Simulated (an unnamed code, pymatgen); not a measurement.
# Diffraction from Ti2ZnSi2 with strain component yz (engineering shear)

Space group I4/mmm (no. 139), a = 4.1677 Å, c = 10.3851 Å.

```
site  atom    x    y       z
  2b    Zn  1/2  1/2       0
  4d    Ti  1/2    0     1/4
  4e    Si    0    0  0.1098
```

A made-up structure: cell and coordinates come from a PBE relaxation of a made-up starting structure.

The pattern is calculated, not measured: kinematic powder X-ray diffraction, neutral independent atoms without anomalous dispersion, Lorentz-polarisation factor of an unpolarised beam without monochromator (pymatgen; no thermal factor).

Radiation: Cu Kα1 X-rays, λ = 1.54056 Å; lines of intensity 1 or more. The frame has x along a, y in the ab plane and z along c*. The series: strain component yz (engineering shear), fractional coordinates held.

Lines within 0.002° are merged and each list is scaled to its strongest, cut at its first lines and, in the strained lists, at 1. Unstrained pattern:

| 2θ (°) | d (Å) | I | hkl |
| --- | --- | --- | --- |
| 17.062 | 5.1925 | 1.3 | 002 |
| 22.974 | 3.8679 | 5.9 | 101 |
| 30.303 | 2.9470 | 2.7 | 110 |
| 33.627 | 2.6629 | 34.8 | 103 |
| 34.518 | 2.5963 | 10.6 | 004 |
| 34.980 | 2.5630 | 100.0 | 112 |
| 43.387 | 2.0839 | 42.0 | 200 |
| 46.582 | 1.9481 | 7.4 | 114 |
| 48.958 | 1.8590 | 18.7 | 105 |
| 49.653 | 1.8346 | 1.8 | 211 |
| 55.986 | 1.6411 | 15.2 | 213 |
| 56.586 | 1.6251 | 9.1 | 204 |
| 62.143 | 1.4925 | 9.5 | 116 |
| 63.034 | 1.4735 | 12.8 | 220 |
| 66.887 | 1.3977 | 1.9 | 107 |
| 67.459 | 1.3872 | 13.8 | 215 |
| 72.794 | 1.2981 | 3.5 | 008 |
| 73.374 | 1.2893 | 3.3 | 303 |
| 73.894 | 1.2815 | 3.7 | 224 |
| 74.168 | 1.2774 | 19.0 | 312 |
| 81.907 | 1.1752 | 2.6 | 314 |
| 83.150 | 1.1608 | 1.9 | 217 |

Strain -0.01: cell a = 4.1677 Å, b = 4.1678 Å, c = 10.3852 Å, α = 90.57°, β = 90.00°, γ = 90.00°; space group C2/m.

```csv
2θ (°),I,hkl
17.063,2.5,002
22.895,3.0,0 1 -1
22.974,5.9,101
23.056,2.9,011
30.304,5.3,110
33.458,17.5,0 1 -3
33.628,34.5,103
33.799,17.0,013
34.519,21.0,004
34.871,100.0,1 1 -2
35.090,98.2,112
43.387,41.6,200
43.389,41.6,020
46.410,7.4,1 1 -4
46.756,7.2,114
48.752,9.4,0 1 -5
48.960,18.5,105
49.168,9.2,015
52.853,1.2,006
55.761,7.6,1 2 -3
55.874,7.6,2 1 -3
56.101,7.5,213
56.216,7.4,123
56.287,4.6,0 2 -4
56.587,9.0,204
56.889,4.4,024
```

Strain -0.03: cell a = 4.1677 Å, b = 4.1682 Å, c = 10.3862 Å, α = 91.72°, β = 90.00°, γ = 90.00°; space group C2/m.

```csv
2θ (°),I,hkl
17.068,2.4,002
22.739,3.0,0 1 -1
22.975,5.8,101
23.222,2.8,011
30.309,5.2,110
33.125,17.6,0 1 -3
33.634,33.9,103
34.146,16.2,013
34.530,20.6,004
34.657,100.0,1 1 -2
35.315,94.8,112
43.387,40.9,200
43.402,40.8,020
46.073,7.5,1 1 -4
47.112,6.9,114
48.348,9.5,0 1 -5
48.972,18.2,105
49.598,8.8,015
52.870,1.2,006
55.319,7.7,1 2 -3
55.652,7.5,2 1 -3
55.698,4.7,0 2 -4
56.335,7.2,213
56.594,8.8,204
56.683,7.1,123
57.506,4.2,024
```

At strain -0.03, 112 at 34.980° splits into 34.657° (1 1 -2) and 35.315° (112); 200 at 43.387° splits into 43.387° (200) and 43.402° (020); 103 at 33.627° splits into 33.125° (0 1 -3), 33.634° (103) and 34.146° (013); 312 at 74.168° splits into 73.606° (1 3 -2), 73.976° (3 1 -2), 74.368° (312) and 74.782° (132). The symmetry falls from I4/mmm to C2/m. A line shifts by Δ(2θ) = −2 tan θ Δd/d, more at high angle for equal Δd/d.

Measured cost of this study's runs, whether or not they are used above (Ti2ZnSi2), all on 4 threads of Arm Neoverse V1, shared host:

| program | run | level | atoms | k-mesh | cutoff | runs | wall time |
| --- | --- | --- | --- | --- | --- | --- | --- |
| pymatgen | X-ray powder pattern | – | – | – | – | 3 | 1.4 s each |
| unnamed code | cell relaxation | PBE | 5 | 10×10×10 | 420 eV | 1 | 35 s |

[Logs are printed without paths, hosts, clocks, repeated set-up lines and the standing remarks that a program may print on its own settings, such as how far it seeks lower states.]

[A formula made up here can match a known compound.]
